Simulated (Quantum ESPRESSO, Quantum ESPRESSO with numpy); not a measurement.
# Strain and the band edges of KScSe2 (invented, CuAu-ordered zincblende type), part 2 of 2

Aim: how do the band edges of KScSe2 (invented, CuAu-ordered zincblende type) move and split under small strains? The cell was relaxed beforehand at this level; its volume lies 19.0 % under that of the starting entry.

Quantum ESPRESSO 7.5; DFT PBE, scalar-relativistic, plane waves, SG15 norm-conserving pseudopotentials.

So far. Step 2 (Ground state): At this level the gap is 2.28 eV on the k-mesh of the self-consistent run, which can miss the band edges. Step 3 (Curvature at the band edges): The refined gap is 2.277 eV, within a few meV of the value on the ground-state mesh.

### Step 14. Ground state of the strained cell: along z, -1 %

The same strain reversed: the difference of the two runs gives the linear term.

The cell differs from the one that the last finished run ended in (c 7.723 → 7.570 Å).

Input file relax.in:

```
&control
   calculation = 'relax'
   prefix = 'x'
   outdir = './tmp'
   pseudo_dir = './pseudo'
   tprnfor = .true.
   tstress = .true.
   forc_conv_thr = 1.5d-04
   etot_conv_thr = 1.0d-06
   nstep = 40
/
&system
   ibrav = 0
   nat = 4
   ntyp = 3
   ecutwfc = 60.0
   occupations = 'fixed'
   nbnd = 18
/
&electrons
   conv_thr = 1.0d-10
   mixing_beta = 0.7
   electron_maxstep = 100
/
&ions
/
ATOMIC_SPECIES
 K      39.0983  K.upf
 Sc     44.9559  Sc.upf
 Se     78.9710  Se.upf
CELL_PARAMETERS angstrom
     4.312750582    0.000000000    0.000000000
     0.000000000    4.312750582    0.000000000
     0.000000000    0.000000000    7.570177823
ATOMIC_POSITIONS crystal
 K      0.000000000   0.000000000   0.000000000
 Sc     0.500000000   0.500000000   0.500000000
 Se     0.000000000   0.500000000   0.311434223
 Se     0.500000000   0.000000000   0.688565777
K_POINTS automatic
 4 4 4 0 0 0
```

On the command line:

```
> OMP_NUM_THREADS=1 mpirun -n 4 pw.x -nk 4 -in relax.in > relax.out
```

It took 76 s on 4 MPI ranks of Arm Neoverse V2, shared host; peak memory 0.14 GiB; 5.1 min of CPU time.

### Step 15. Strained cell: along z, -1 %

Input file bands.in:

```
&control
  verbosity = 'high'
   calculation = 'bands'
   prefix = 'x'
   outdir = './tmp'
   pseudo_dir = './pseudo'
/
&system
  nbnd = 24
   ibrav = 0
   nat = 4
   ntyp = 3
   ecutwfc = 60.0
   occupations = 'fixed'
/
&electrons
  diago_full_acc = .true.
  diago_thr_init = 1.0d-9
   conv_thr = 1.0d-10
   mixing_beta = 0.7
   electron_maxstep = 100
/
ATOMIC_SPECIES
 K      39.0983  K.upf
 Sc     44.9559  Sc.upf
 Se     78.9710  Se.upf
CELL_PARAMETERS angstrom
     4.312750582    0.000000000    0.000000000
     0.000000000    4.312750582    0.000000000
     0.000000000    0.000000000    7.570177823
ATOMIC_POSITIONS crystal
 K      0.000000000   0.000000000   0.000000000
 Sc     0.500000000   0.500000000   0.500000000
 Se     0.000000000   0.500000000   0.310772763
 Se     0.500000000   0.000000000   0.689227237
K_POINTS crystal
 3
   0.500000000  0.500000000  0.500000000 1
   0.000000000  0.000000000  0.500000000 1
   0.000000000  0.000000000  0.000000000 1
```

On the command line:

```
> OMP_NUM_THREADS=1 mpirun -n 4 pw.x -nk 4 -in bands.in > bands.out
```

Run time: 4.7 s. Hardware: 4 MPI ranks; peak memory 0.14 GiB.

From the highest filled level of the list; bands 1 to 16 are filled. Levels at the listed points:

| k1 | k2 | k3 | band 14 (eV) | band 15 (eV) | band 16 (eV) | band 17 (eV) | band 18 (eV) | band 19 (eV) |
| --- | --- | --- | --- | --- | --- | --- | --- | --- |
| 0.5 | 0.5 | 0.5 | -0.6993 | -0.6993 | -0.5038 | 2.291 | 2.291 | 2.943 |
| 0 | 0 | 0.5 | -1.245 | -0.015 | -0.015 | 2.642 | 2.915 | 3.198 |
| 0 | 0 | 0 | -1.152 | 0 | 0 | 2.735 | 2.9 | 2.914 |

### Step 16. Deformation potentials

Levels of different cells share no zero. Differences between bands need none; single edges are taken against the potential at the nuclei and a deep semicore band.

This step: DFT PBE, scalar-relativistic, plane waves, SG15 norm-conserving pseudopotentials (Quantum ESPRESSO with numpy post-processing).

Numbers from this step:

| Property | Result |
| --- | --- |
| modulus for uniform scaling (Voigt) | 26.1 GPa |
| conduction volume potential | 1.893 eV, from the deepest semicore band |
| valence volume potential | 2.325 eV, from the deepest semicore band |
| longitudinal constants | 39.8, 39.8, 46 GPa, along x, y and z of the run's Cartesian frame, ions relaxed |
| effective acoustic potentials | 1.98, 3.65 eV, electrons and holes, as the scattering model takes them: the volume part, with a shear part where a uniaxial potential or b and d were obtained; below cubic symmetry the r.m.s. over the strain directions that were run, each counted once |
| bulk modulus | 25.2 GPa |
| volume deformation potential of the gap | -0.432 eV, dE_gap/dlnV |
| pressure coefficient of the gap | 7.4 meV/GPa |

Central differences at +-0.01; hydro per unit volume strain; mean over a degenerate set; potential at the nuclei: smooth potential under a Gaussian of 0.2 Å, mean over atoms; neither reference gives absolute potentials. Deformation, by row:

```csv
strain,band,point,kx (Å⁻¹),ky (Å⁻¹),kz (Å⁻¹),"dE/d(strain), from the electrostatic potential at the nuclei (eV)",the same from the deepest semicore band (eV),lowest branch less the mean (eV),highest branch less the mean (eV)
hydro,conduction,A,-0.728,-0.728,-0.411,1.306,1.893,0,0
hydro,conduction,Z,0,0,-0.411,0.735,1.322,-,-
hydro,valence,Γ,0,0,0,1.738,2.325,0,0
xx,conduction,A,-0.728,-0.728,-0.411,0.621,1.68,-0.527,0.527
xx,conduction,Z,0,0,-0.411,0.25,1.309,-,-
xx,valence,Γ,0,0,0,0.573,1.632,-3.398,3.398
zz,conduction,A,-0.728,-0.728,-0.411,2.696,2.183,0,0
zz,conduction,Z,0,0,-0.411,1.821,1.309,-,-
zz,valence,Γ,0,0,0,4.043,3.531,0,0
```

One per cent more volume, by uniform scaling, moves the gap of 2.28 eV by -4 meV.

### Step 17. Outcome

| Quantity | Value |
| --- | --- |
| modulus for uniform scaling (Voigt) | 26.1 GPa |
| conduction volume potential | 1.893 eV, from the deepest semicore band |
| valence volume potential | 2.325 eV, from the deepest semicore band |
| longitudinal constants | 39.8, 39.8, 46 GPa, along x, y and z of the run's Cartesian frame, ions relaxed |
| effective acoustic potentials | 1.98, 3.65 eV, electrons and holes, as the scattering model takes them: the volume part, with a shear part where a uniaxial potential or b and d were obtained; below cubic symmetry the r.m.s. over the strain directions that were run, each counted once |
| bulk modulus | 25.2 GPa |
| volume deformation potential of the gap | -0.432 eV, dE_gap/dlnV |
| pressure coefficient of the gap | 7.4 meV/GPa |

What this shows: The gap changes by -0.43 eV per unit of uniform volume strain, and by 7 meV per GPa of hydrostatic pressure. Uniform shrinking of the cell opens the gap. Pressure strains the axes unevenly, so the pressure coefficient follows from the strain along each axis and is not the volume potential over the bulk modulus. Differences between bands need no reference. Shifts of a single edge depend on the reference, and neither one used here is absolute. Spin–orbit coupling is left out, which can shift and split bands of the heavier elements. The structure was built on a prototype and is not known to exist; its stability against other structures was not tested. Below cubic symmetry pressure strains the axes unequally, so the pressure coefficient is built from the potentials along the axes and differs from −a/B.

[Launcher and loader lines and one remark on files are left out of these logs.]

[Logs are printed without paths, hosts, clocks, repeated set-up lines and the standing remarks that a program may print on its own settings, such as how far it seeks lower states.]

[Hosts, paths, dates, database ids (printed as entryN), source tags and the programs' standing remarks are cut or masked in the printed files.]
